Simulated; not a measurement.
## KBiO3 (model cell, started as cubic perovskite with Bi in the octahedra): a soft mode frozen in

Wanted: the energy along a soft mode of KBiO3 (model cell, started as cubic perovskite with Bi in the octahedra) and the structure at the end.

Calculated with an electronic-structure code; DFT PBEsol, scalar-relativistic, plane waves, PAW; PAW set soft_1.

The structure was built from a prototype and need not be the compound's stable phase.

### Step 1. The structure

Symmetry: Pm-3m, No. 221, cubic system. The conventional cell has a = 4.203 Å, b = 4.203 Å, c = 4.203 Å, α = 90.00°, β = 90.00°, γ = 90.00°. K has 12 O at 2.97 Å nearest. Nearest to Bi lie 6 O at 2.10 Å. Nearest to O lie 2 Bi at 2.10 Å and 4 K at 2.97 Å. Farther neighbours and most contacts between anions are not listed.

### Step 2. The dispersion

The cell comes from relaxations at this level that are not shown. Stability and thermal properties need the whole zone. Linear response on a 4×4×4 q mesh gives force constants as far as a supercell of that size would.

input.yaml

```yaml
crystal:
  lattice:
    - [4.2031162942, 0.0, 0.0]
    - [0.0, 4.2031162942, 0.0]
    - [0.0, 0.0, 4.2031162942]
  atoms:
    - { symbol: K, position: [0.0, 0.0, 0.0] }
    - { symbol: Bi, position: [0.5, 0.5, 0.5] }
    - { symbol: O, position: [0.5, 0.5, 0.0] }
    - { symbol: O, position: [0.5, 0.0, 0.5] }
    - { symbol: O, position: [0.0, 0.5, 0.5] }
kpoints:
  mp_grid: { grid: [8, 8, 8] }
hamiltonian:
  xc: pbesol
  pseudopotentials: { kind: paw, paw: { folder: soft_1 }, xc_functional: pbe }
scf:
  occupations: { method: methfessel_paxton, width: 0.2 }
output:
  eigenvalues: true
phonons:
  method: dfpt
  qmesh: [4, 4, 4]
  temperatures: { t_max: 1000, t_step: 50 }
  qpath:
    path:
      - [[0.0, 0.0, 0.0], [0.0, 0.5, 0.0], [0.5, 0.5, 0.0], [0.0, 0.0, 0.0], [0.5, 0.5, 0.5], [0.0, 0.5, 0.0]]
      - [[0.5, 0.5, 0.5], [0.5, 0.5, 0.0]]
    npoints: 10
```

Launch:

```
> dft run input.yaml --threads 4 --pin off --max-ram 16384MiB --backend cpu --events-out ev --progress --plain --runs-dir out
```

Numbers of over 12 decimals in the logs are rounded to 6 here.

What it wrote:

```text
Engine: dft, aarch64-unknown-linux-gnu
Pseudopotentials: kind: paw
Pseudopotential: K, paw, valence charge 9, recommended cutoff 420 eV (normal), soft_1/K.paw
Pseudopotential: Bi, paw, valence charge 15, recommended cutoff 420 eV (normal), soft_1/Bi.paw
Pseudopotential: O, paw, valence charge 6, recommended cutoff 420 eV (normal), soft_1/O.paw
Functional definition: PBEsol
  exchange = pbesol_x
  correlation = pbesol_c
Crystal: 5 atoms, lattice volume = 74.253 Å³
Basis set: ecut = 420 eV, 1419 PW (Γ), exchange–correlation on 60×60×60 points (8 copies of the dense FFT grid, shifted against one another)
Bands: 26, of which v1, the nominal top of the filled ones, is band 21 counted from 1 (20 counted from 0)
Symmetry: 48 space group operations
k-points: 35 of 512
Non-local potential: K, projectors of the file, l = 0: 3, l = 1: 2, l = 2: 2
Non-local potential: Bi, projectors of the file, l = 0: 2, l = 1: 2, l = 2: 2, l = 3: 1
Non-local potential: O, projectors of the file, l = 0: 2, l = 1: 2, l = 2: 1
PAW form: soft (Blöchl's): semilocal exchange-correlation on the pseudo side does not see the compensation charge
PAW frozen core: K, regenerated for the run's functional, and the local potential with it (the file was generated under x = pbe(κ = 0.804, μ = 0.219515), c = pbe(β = 0.066725))
PAW frozen core: Bi, regenerated for the run's functional, and the local potential with it (the file was generated under x = pbe(κ = 0.804, μ = 0.219515), c = pbe(β = 0.066725))
PAW frozen core: O, regenerated for the run's functional, and the local potential with it (the file was generated under x = pbe(κ = 0.804, μ = 0.219515), c = pbe(β = 0.066725))
PAW one-centre angular grid: K, 110 points (default); XC on 64 Gauss nodes
PAW one-centre angular grid: Bi, 590 points (default); XC on 64 Gauss nodes
PAW one-centre angular grid: O, 110 points (default); XC on 64 Gauss nodes
Initial density: superposition of atomic densities (chi_scale 0.1, normalization cell, long waves kept (reshape's long-wave potential 0.00 eV rms))
Initial wavefunctions: pseudopotential atomic-orbital guess
Functional: x = pbesol(κ = 0.804, μ = 0.123457), c = pbesol(β = 0.046)
SCF iter   1: F=—  HF=-15442.248952 eV  |F-HF|=—  |Δ(HF+E_count)|=         —  Δρ=6.09e-2  dr2=2.82e0  ethr=3.10e-3  ⟨swp⟩=5.5  Hψ=4237  notcnv=0
preconditioner: auto → Kerker (q_TF=auto, 2.481 Å⁻¹)  [metal: Δε(μ)=0.042 eV  Ē_g=17.390 eV  σ=0.200 eV  W_gap=0.17  n_scr=18 (ndim 8)  ℏωp=27.3 eV  f_vac=0.000  D(μ)=1.74/eV (n_scr^D=6)]
SCF iter   2: F=—  HF=-15441.640505 eV  |F-HF|=—  |Δ(HF+E_count)|=   6.08e-1  S|Δr|=    0.00e0  Δρ=3.46e-2  dr2=1.32e0  ethr=3.10e-3  ⟨swp⟩=2.1  Hψ=1458  notcnv=0  defer=28
SCF iter   3: F=—  HF=-15441.118084 eV  |F-HF|=—  |Δ(HF+E_count)|=   5.22e-1  S|Δr|=    0.00e0  Δρ=9.30e-3  dr2=1.81e-1  ethr=3.10e-3  ⟨swp⟩=3.2  Hψ=2010  notcnv=0  defer=28
SCF iter   4: F=—  HF=-15441.041006 eV  |F-HF|=—  |Δ(HF+E_count)|=   7.71e-2  S|Δr|=    0.00e0  Δρ=4.07e-3  dr2=2.54e-2  ethr=4.31e-4  ⟨swp⟩=2.5  Hψ=1387  notcnv=0  defer=26
SCF iter   5: F=—  HF=-15441.032849 eV  |F-HF|=—  |Δ(HF+E_count)|=   8.16e-3  S|Δr|=    0.00e0  Δρ=1.32e-3  dr2=2.00e-3  ethr=6.06e-5  ⟨swp⟩=2.1  Hψ=1261  notcnv=0  defer=26
SCF iter   6: F=—  HF=-15441.033432 eV  |F-HF|=—  |Δ(HF+E_count)|=   5.84e-4  S|Δr|=    0.00e0  Δρ=2.43e-4  dr2=4.31e-5  ethr=4.76e-6  ⟨swp⟩=2.0  Hψ=1297  notcnv=0  defer=26
SCF iter   7: F=—  HF=-15441.033510 eV  |F-HF|=—  |Δ(HF+E_count)|=   7.71e-5  S|Δr|=    0.00e0  Δρ=6.30e-5  dr2=3.19e-6  ethr=1.03e-7  ⟨swp⟩=2.9  Hψ=1664  notcnv=0  defer=26
SCF iter   8: F=—  HF=-15441.033520 eV  |F-HF|=—  |Δ(HF+E_count)|=   1.01e-5  S|Δr|=    0.00e0  Δρ=2.15e-5  dr2=4.24e-7  ethr=7.60e-9  ⟨swp⟩=2.4  Hψ=1560  notcnv=0  defer=24
SCF iter   9: F=—  HF=-15441.033521 eV  |F-HF|=—  |Δ(HF+E_count)|=   9.30e-7  S|Δr|=    0.00e0  Δρ=5.43e-6  dr2=2.79e-8  ethr=1.01e-9  ⟨swp⟩=2.3  Hψ=1510  notcnv=0  defer=24
SCF iter  10: F=—  HF=-15441.033521 eV  |F-HF|=—  |Δ(HF+E_count)|=   1.64e-8  S|Δr|=    0.00e0  Δρ=1.07e-6  dr2=6.56e-10  ethr=6.64e-11  ⟨swp⟩=2.3  Hψ=1613  notcnv=0  defer=24
SCF iter  11: F=—  HF=-15441.033521 eV  |F-HF|=—  |Δ(HF+E_count)|=  6.04e-10  S|Δr|=    0.00e0  Δρ=2.08e-7  dr2=2.03e-11  ethr=1.56e-12  ⟨swp⟩=2.0  Hψ=1601  notcnv=0  defer=24
SCF iter  12: F=-15441.033521 eV  HF=-15441.033521 eV  |F-HF|=5.46e-12  |Δ(HF+E_count)|=  6.00e-11  S|Δr|=    0.00e0  Δρ=5.29e-8  dr2=1.44e-12  ethr=1.00e-12  ⟨swp⟩=11.1  Hψ=4733  notcnv=0
SCF 1 converged in 12 iterations: F = -15441.033521 eV  dr2 = 1.44e-12
  greatest PAW one-centre occupation: 0.993 electrons in one spin orbital (limit 2), on the Bi atom at site 1 (counted from 0), in its partial waves of l = 2
Initial density: read from a saved state, or passed on in memory by an earlier SCF of this step, an earlier step, the calling program or the single point that the run made first
iter 1 solved again at ethr=2.23e-8 eV; its pass at ethr=3.10e-3 eV (dr2=9.35e-6 eV) is discarded
SCF iter   1: F=—  HF=-15441.033523 eV  |F-HF|=—  |Δ(HF+E_count)|=         —  Δρ=4.14e-7  dr2=7.69e-11  ethr=2.23e-8  ⟨swp⟩=3.8  Hψ=7232  notcnv=0
eigensolver tolerance schedule: the retry pair's looser diagonalisation over-reported the residual by 121474.55 of it (diagonalisation noise at 6.82 of the residual, at the tolerance the schedule requests for it); recorded, not acted on — ethr = c·dr2/N_el stays at c = 1.0e-1
preconditioner: auto → LDOS  [metal: Δε(μ)=0.052 eV  Ē_g=18.650 eV  σ=0.200 eV  W_gap=0.22  n_scr=18 (ndim 8)  ℏωp=27.9 eV  f_vac=0.023  D(μ)=2.36/eV (n_scr^D=18)  β→1.0]
SCF iter   2: F=—  HF=-15441.033521 eV  |F-HF|=—  |Δ(HF+E_count)|=   1.99e-6  S|Δr|=    0.00e0  Δρ=5.74e-7  dr2=1.48e-10  ethr=1.00e-12  ⟨swp⟩=3.4  Hψ=1974  notcnv=0
SCF iter   3: F=—  HF=-15441.033521 eV  |F-HF|=—  |Δ(HF+E_count)|=  3.64e-11  S|Δr|=    0.00e0  Δρ=2.59e-7  dr2=3.01e-11  ethr=1.00e-12  ⟨swp⟩=1.0  Hψ=910  notcnv=0
SCF iter   4: F=—  HF=-15441.033521 eV  |F-HF|=—  |Δ(HF+E_count)|=  1.82e-12  S|Δr|=    0.00e0  Δρ=1.82e-7  dr2=1.53e-11  ethr=1.00e-12  ⟨swp⟩=1.0  Hψ=910  notcnv=0
SCF iter   5: F=-15441.033521 eV  HF=-15441.033521 eV  |F-HF|=1.82e-12  |Δ(HF+E_count)|=    0.00e0  S|Δr|=    0.00e0  Δρ=6.85e-8  dr2=2.14e-12  ethr=1.00e-12  ⟨swp⟩=2.8  Hψ=1901  notcnv=0
SCF 2 converged in 5 iterations: F = -15441.033521 eV  dr2 = 2.14e-12
phonons: the bands overlap, so this run is a metal and interpolates without the dipole-dipole term. If the crystal is really an insulator or semiconductor, its LO-TO splitting is missing
NSCF: frozen V_eff on 35 k-points
NSCF: frozen V_eff on 125 k-points
DFPT response loops at q = (0, 0, 0) (fractional): preconditioner auto → Kerker (q_TF=auto, 2.481 Å⁻¹) (partly filled bands, converged f_vac=0.023); β = 1.00, the filter's whole step (`scf.mixing.beta` (0.50) is not read by the response loops under this deck's `scf.mixing.preconditioner`; to damp them name `kerker` or `kerker_dos`, under which they read `scf.mixing.beta`, and type it under 1.00, their step now; both keys bind the ground state too); Broyden in place of MSR1
NSCF: frozen V_eff on 400 k-points
DFPT response loops at q = (0, 0, 0.25) (fractional): mixed as the last ones told, above
NSCF: frozen V_eff on 250 k-points
DFPT response loops at q = (0, 0, -0.5) (fractional): mixed as the last ones told, above
NSCF: frozen V_eff on 640 k-points
DFPT response loops at q = (0, 0.25, 0.25) (fractional): mixed as the last ones told, above
NSCF: frozen V_eff on 400 k-points
DFPT response loops at q = (0, 0.25, -0.5) (fractional): mixed as the last ones told, above
NSCF: frozen V_eff on 250 k-points
DFPT response loops at q = (0, -0.5, -0.5) (fractional): mixed as the last ones told, above
NSCF: frozen V_eff on 1024 k-points
DFPT response loops at q = (0.25, 0.25, 0.25) (fractional): mixed as the last ones told, above
NSCF: frozen V_eff on 640 k-points
DFPT response loops at q = (0.25, 0.25, -0.5) (fractional): mixed as the last ones told, above
NSCF: frozen V_eff on 400 k-points
DFPT response loops at q = (0.25, -0.5, -0.5) (fractional): mixed as the last ones told, above
NSCF: frozen V_eff on 250 k-points
DFPT response loops at q = (-0.5, -0.5, -0.5) (fractional): mixed as the last ones told, above
SCF converged after 12 iterations
Stability not checked: this state was not tested for a lower state beside it, because cold or Methfessel-Paxton smearing, or corrected tetrahedra, fill the levels in a way that the test cannot read (fill_not_monotonic; see scf.lower_state_search)
Free energy (F): -15441.033521 eV
Harris-Foulkes:  -15441.033521 eV  (|F-HF|=5.46e-12)
Internal energy: -15441.030039 eV  (E = F + TS)
E sigma→0 (E₀):  -15441.032650 eV
Entropy (-TS):   -0.003482 eV (-0.696 meV/atom)
Fermi energy:    7.032246 eV
--- Per-component energies (eV) ---
  E_band       = -187.678976
  E_kinetic    = 1011.294973
  E_local      = -2816.506326  (includes V_loc(G=0)·N_el)
  E_nonlocal   = 586.818886
  E_hartree    = 1026.696765
  E_xc         = -492.650057
  E_vxc        = -563.293937  (∫ρ·V_xc dr)
  E_paw        = -11746.391600  (= ΣΔE_a)
  E_vpaw       = -459.388698  (= ΣTr[D̂ρ^β])
  E_aug_tail   = 0.002566  (compensation charges beyond the density's cutoff)
  E_ewald      = -3010.598790
  E_core_change = 0.303543  (= ΣΔE_core)
  E_smearing   = -0.003482  (= −TS)
  E_closure    = 0.000000  (closes the sum)
  Σ components = -15441.033521   (vs F -15441.033521, Δ=0.00e0)
--- Band table (eV; the first three rows and the last of 35) ---
  k-point 0: bands = [... 17 lower, 6.1580, 6.1580, 6.1835, 6.1835, 6.1835, 13.6273, 14.9932, 14.9932, ... 1 higher]
  k-point 1: bands = [... 17 lower, 6.1454, 6.1454, 6.1608, 6.1608, 6.2609, 13.8644, 15.1464, 15.1628, ... 1 higher]
  k-point 2: bands = [... 17 lower, 6.1047, 6.1047, 6.1170, 6.1170, 6.9670, 14.4301, 15.5685, 15.5876, ... 1 higher]
  k-point 34: bands = [... 17 lower, 6.0490, 7.0896, 7.0896, 7.0896, 12.3380, 12.3380, 12.3380, 12.6103, ... 1 higher]
--- Phonons (Γ-DFPT): 4 representative perturbations + reference (Σ response iterations 13) ---
  ASR residual: 2.781e-5 → 0.000e0 eV/Å²; symmetrization residual: 5.164e-6 eV/Å²
  ASR residual per site (eV/Å²): 1.26e-5 5.23e-6 2.78e-5 2.78e-5 2.78e-5
  Γ frequencies (cm⁻¹): 0.00 0.00 0.00 101.95 101.95 101.95 120.11 120.11 120.11 131.11 131.11 131.11 548.70 548.70 548.70
--- Phonons (arbitrary-q DFPT): 10 irreducible q on the 4×4×4 mesh ---
  q = [0.0000, 0.0000, 0.0000] (star 1, of the zone-centre solve; hermiticity 6.21e-7, symmetrization 2.20e-13): -0.00 0.00 0.00 101.95 101.95 101.95 120.11 120.11 120.11 131.11 131.11 131.11 548.70 548.70 548.70
  q = [0.0000, 0.0000, 0.2500] (star 6, 9 solved perturbations in 1560 linear systems a pass and spin channel, the states on 200 of 512 k-point pairs; hermiticity 8.36e-7, symmetrization 1.74e-13): 50.41 50.41 89.08 104.74 109.33 109.33 121.96 121.96 126.99 126.99 137.46 154.98 543.16 554.71 554.71
  q = [0.0000, 0.0000, -0.5000] (star 3, 9 solved perturbations in 975 linear systems a pass and spin channel, the states on 125 of 512 k-point pairs; hermiticity 2.15e-7, symmetrization 1.01e-12): 72.14 72.14 80.79 116.92 116.92 121.31 121.31 121.73 121.73 132.13 151.19 194.12 495.32 560.55 560.55
  q = [0.0000, 0.2500, 0.2500] (star 12, 9 solved perturbations in 2460 linear systems a pass and spin channel, the states on 320 of 512 k-point pairs; hermiticity 5.63e-7, symmetrization 1.70e-13): -80.94 69.91 98.56 101.19 111.85 115.62 121.29 124.45 126.97 141.15 158.98 203.49 502.02 560.85 577.31
  q = [0.0000, 0.2500, -0.5000] (star 12, 15 solved perturbations on 200 of 512 k-point pairs; hermiticity 7.77e-7, symmetrization 1.65e-14): -116.79 84.80 104.30 104.68 112.75 117.05 124.78 124.86 126.08 159.86 187.11 235.19 476.69 567.10 591.31
  q = [0.0000, -0.5000, -0.5000] (star 3, 9 solved perturbations in 975 linear systems a pass and spin channel, the states on 125 of 512 k-point pairs; hermiticity 4.56e-7, symmetrization 1.44e-13): -136.82 92.84 92.84 93.41 116.71 125.42 125.42 129.80 129.80 197.00 197.00 261.73 436.36 573.69 622.34
  q = [0.2500, 0.2500, 0.2500] (star 8, 4 solved perturbations in 1376 linear systems a pass and spin channel, the states on 512 of 512 k-point pairs; hermiticity 4.15e-7, symmetrization 6.33e-13): -92.93 -65.00 -65.00 109.47 109.47 112.67 143.49 151.14 151.14 183.13 183.13 213.40 505.87 505.87 606.95
  q = [0.2500, 0.2500, -0.5000] (star 12, 9 solved perturbations in 2460 linear systems a pass and spin channel, the states on 320 of 512 k-point pairs; hermiticity 6.15e-7, symmetrization 1.23e-13): -119.96 -109.42 -71.74 110.53 114.60 123.61 144.63 155.73 184.33 189.94 207.51 237.25 473.29 510.83 630.10
  q = [0.2500, -0.5000, -0.5000] (star 6, 9 solved perturbations in 1560 linear systems a pass and spin channel, the states on 200 of 512 k-point pairs; hermiticity 4.73e-7, symmetrization 5.32e-14): -137.82 -114.19 -114.19 120.54 120.54 122.76 148.16 187.03 187.03 215.47 215.47 250.58 435.85 502.10 643.74
  q = [-0.5000, -0.5000, -0.5000] (star 1, 4 solved perturbations in 350 linear systems a pass and spin channel, the states on 125 of 512 k-point pairs; hermiticity 1.40e-7, symmetrization 1.88e-12): -138.59 -138.59 -138.59 128.34 128.34 128.34 187.72 187.72 187.72 239.38 239.38 239.38 434.22 434.22 650.72
  sum rule: each row above includes the acoustic sum rule's correction from the zone centre's row sums; it moved no ω² by more than (0.69 cm⁻¹)²
  mesh force constants: q→R imaginary residual 6.61e-19; ASR residual 2.781e-5 → 0.000e0 eV/Å²; symmetrization residual 1.066e-14 eV/Å²
  interpolated dispersion: 62 rows × 15 modes
  density of states and harmonic sums: on the 16×16×16 q-mesh, interpolated from the force constants of a 4×4×4 supercell (no non-analytic term)
  largest difference from the sums on the solved wave vectors: F 4.55e-2 eV, S 5.41e-5 and C_V 1.65e-5 eV/K
  zero-point energy: 0.188792 eV/cell   skipped modes (ω ≤ 0): 260, of them read as no rigid motion or as one in doubt: 257 (1.634e0 modes/cell left out, lowest -138.59 cm⁻¹)   left out of the sums: 1.09e-1 of the cell's modes: C_V's classical limit lies that fraction below 3 k_B per atom; for a crystal, a wire or a layer, F and S can be off by more, and a phonons.interpolated_qmesh denser along its periods is the remedy for the sampling
```

Wall time 10 min (4 threads of Arm Neoverse V2, shared host); peak memory 2.5 GiB.

The column dr2 measures how far the density is from self-consistency, as an energy; F and HF (Harris–Foulkes) agree once it is small.

This step gave:

```yaml
volume_per_atom: 14.85 Å³
gap_on_the_k_mesh: 0 eV
sum_rule_residual_before_enforcement: 2.78e-5 eV/Å²
lowest_frequency_on_the_path: -138.6 cm⁻¹
point_group: m-3m
highest_frequency_on_the_path_or_at_a_solved_wavevector: 650.7 cm⁻¹
highest_optical_mode_at_the_zone_centre_no_lo_to_term: 548.7 cm⁻¹
lowest_optical_zone_centre_mode: 102.0 cm⁻¹
lowest_mode_on_the_q_mesh_acoustic_modes_at_gamma_apart: -138.6 cm⁻¹
```

Frequencies (cm⁻¹) solved at each irreducible wavevector; negative means imaginary. Frequencies by wavevector, by row:

| q in reciprocal lattice units | star | mode 1 | mode 2 | mode 3 | mode 4 | mode 13 | mode 14 | mode 15 |
| --- | --- | --- | --- | --- | --- | --- | --- | --- |
| 0 0 0 | 1 | 0 | 0 | 0 | 102 | 548.7 | 548.7 | 548.7 |
| 0 0 0.25 | 6 | 50.4 | 50.4 | 89.1 | 104.7 | 543.2 | 554.7 | 554.7 |
| 0 0 -0.5 | 3 | 72.1 | 72.1 | 80.8 | 116.9 | 495.3 | 560.5 | 560.5 |
| 0 0.25 0.25 | 12 | -80.9 | 69.9 | 98.6 | 101.2 | 502 | 560.9 | 577.3 |
| 0 0.25 -0.5 | 12 | -116.8 | 84.8 | 104.3 | 104.7 | 476.7 | 567.1 | 591.3 |
| 0 -0.5 -0.5 | 3 | -136.8 | 92.8 | 92.8 | 93.4 | 436.4 | 573.7 | 622.3 |
| 0.25 0.25 0.25 | 8 | -92.9 | -65 | -65 | 109.5 | 505.9 | 505.9 | 607 |
| 0.25 0.25 -0.5 | 12 | -120 | -109.4 | -71.7 | 110.5 | 473.3 | 510.8 | 630.1 |
| 0.25 -0.5 -0.5 | 6 | -137.8 | -114.2 | -114.2 | 120.5 | 435.9 | 502.1 | 643.7 |
| -0.5 -0.5 -0.5 | 1 | -138.6 | -138.6 | -138.6 | 128.3 | 434.2 | 434.2 | 650.7 |

Interpolated from a 4×4×4 q mesh. Phonon branches along the path, in cm⁻¹:

| point | branch 1 | branch 2 | branch 3 | branch 4 | branch 12 | branch 13 | branch 14 | branch 15 |
| --- | --- | --- | --- | --- | --- | --- | --- | --- |
| Γ | 0 | 0 | 0 | 102 | 131 | 549 | 549 | 549 |
| halfway | 50 | 50 | 89 | 105 | 155 | 543 | 555 | 555 |
| X | 72 | 72 | 81 | 117 | 194 | 495 | 560 | 560 |
| halfway | -117 | 85 | 104 | 105 | 235 | 477 | 567 | 591 |
| M | -137 | 93 | 93 | 93 | 262 | 436 | 574 | 622 |
| halfway | -81 | 70 | 99 | 101 | 204 | 502 | 561 | 577 |
| Γ | 0 | 0 | 0 | 102 | 131 | 549 | 549 | 549 |
| halfway | -93 | -65 | -65 | 110 | 213 | 506 | 506 | 607 |
| R | -139 | -139 | -139 | 128 | 239 | 434 | 434 | 651 |
| halfway | -120 | -109 | -72 | 110 | 237 | 473 | 511 | 630 |
| X | 72 | 72 | 81 | 117 | 194 | 495 | 560 | 560 |
| jump to R | -139 | -139 | -139 | 128 | 239 | 434 | 434 | 651 |
| halfway | -138 | -114 | -114 | 120 | 251 | 436 | 502 | 644 |
| M | -137 | 93 | 93 | 93 | 262 | 436 | 574 | 622 |

Symmetry leaves 10 wavevectors to solve. The lowest mode among them, the acoustic zeros apart, lies at q = (-0.5, -0.5, -0.5) and is imaginary, 138.6i cm⁻¹, so the energy falls along it.

### Step 3. The mode frozen in, largest atomic shift 0 Å

The mode followed lies at q = (-0.5, -0.5, -0.5) with frequency 138.6i cm⁻¹ and is 3-fold degenerate, the softest among the wavevectors solved. At small amplitude the distorted cell has space group no. 140 by a symmetry search on the positions. The undistorted cell that holds it gives the zero of energy on the same k mesh.

System of this step: KBiO3 (model cell, started as cubic perovskite with Bi in the octahedra). It takes space group Pm-3m (No. 221, cubic). Conventional cell: a = 4.203 Å, b = 4.203 Å, c = 4.203 Å, α = 90.00°, β = 90.00°, γ = 90.00°. K has 12 O at 2.97 Å nearest. Nearest to Bi lie 6 O at 2.10 Å. Nearest to O lie 2 Bi at 2.10 Å and 4 K at 2.97 Å. Farther neighbours and most contacts between anions are not listed.

input.yaml, the sections that differ from step 2:

```yaml
crystal:
  lattice:
    - [4.2031162942, 4.2031162942, 0.0]
    - [4.2031162942, 0.0, 4.2031162942]
    - [4.2031162942, 0.0, -4.2031162942]
  atoms:
    - { symbol: K, position: [0.0, 0.0, 0.0] }
    - { symbol: K, position: [0.0, 0.5, 0.5] }
    - { symbol: Bi, position: [0.5, 0.25, 0.75] }
    - { symbol: Bi, position: [0.5, 0.75, 0.25] }
    - { symbol: O, position: [0.5, 0.0, 0.0] }
    - { symbol: O, position: [0.5, 0.5, 0.5] }
    - { symbol: O, position: [0.0, 0.5, 0.0] }
    - { symbol: O, position: [0.0, 0.0, 0.5] }
    - { symbol: O, position: [0.5, 0.0, 0.5] }
    - { symbol: O, position: [0.5, 0.5, 0.0] }
output:
  forces: true
  stress: true
  eigenvalues: true
# kpoints, hamiltonian, scf: as in step 2
# phonons: removed
```

What it wrote:

```text
[...]
Crystal: 10 atoms, lattice volume = 148.506 Å³
Basis set: ecut = 420 eV, 2891 PW (Γ), exchange–correlation on 80×80×80 points (8 copies of the dense FFT grid, shifted against one another)
Bands: 52, of which v1, the nominal top of the filled ones, is band 42 counted from 1 (41 counted from 0)
Symmetry: 96 space group operations
[...]
k-points: 29 of 512
[...]
k-point 0: bands = [... 38 lower, 6.1785, 6.1785, 7.0839, 7.0839, 7.0839, 12.3456, 12.3456, 12.3456, ... 6 higher]
  k-point 1: bands = [... 38 lower, 6.1883, 6.2095, 6.9920, 6.9920, 7.0457, 11.5807, 12.6391, 12.6391, ... 6 higher]
  k-point 2: bands = [... 38 lower, 6.2996, 6.4599, 6.8127, 6.8127, 6.9386, 10.5717, 13.3767, 13.3767, ... 6 higher]
  k-point 28: bands = [... 38 lower, 6.0283, 6.0283, 6.6625, 6.6625, 9.5908, 9.5908, 14.3238, 14.3238, ... 6 higher]
[key lines of the parts left out:]
SCF converged after 9 iterations
Free energy (F): -30882.078149 eV
Fermi energy:    7.012186 eV
P = ⅓ Tr σ = 0.2827 GPa (2.827 kbar)
```

Run time: 3.4 s. Hardware: 4 threads; peak memory 0.56 GiB.

This step gave:

```
pressure                         : 0.2827 GPa
energy from the undistorted cell : 0 meV/atom
```

The run ends at a pressure of 0.28 GPa.

(Part 1 of 3 ends here.)

[Logs are printed without paths, hosts, clocks, repeated set-up lines and the standing remarks that a program may print on its own settings, such as how far it seeks lower states.]

[Hosts, paths, dates, database ids (printed as entryN), source tags and the programs' standing remarks are cut or masked in the printed files.]
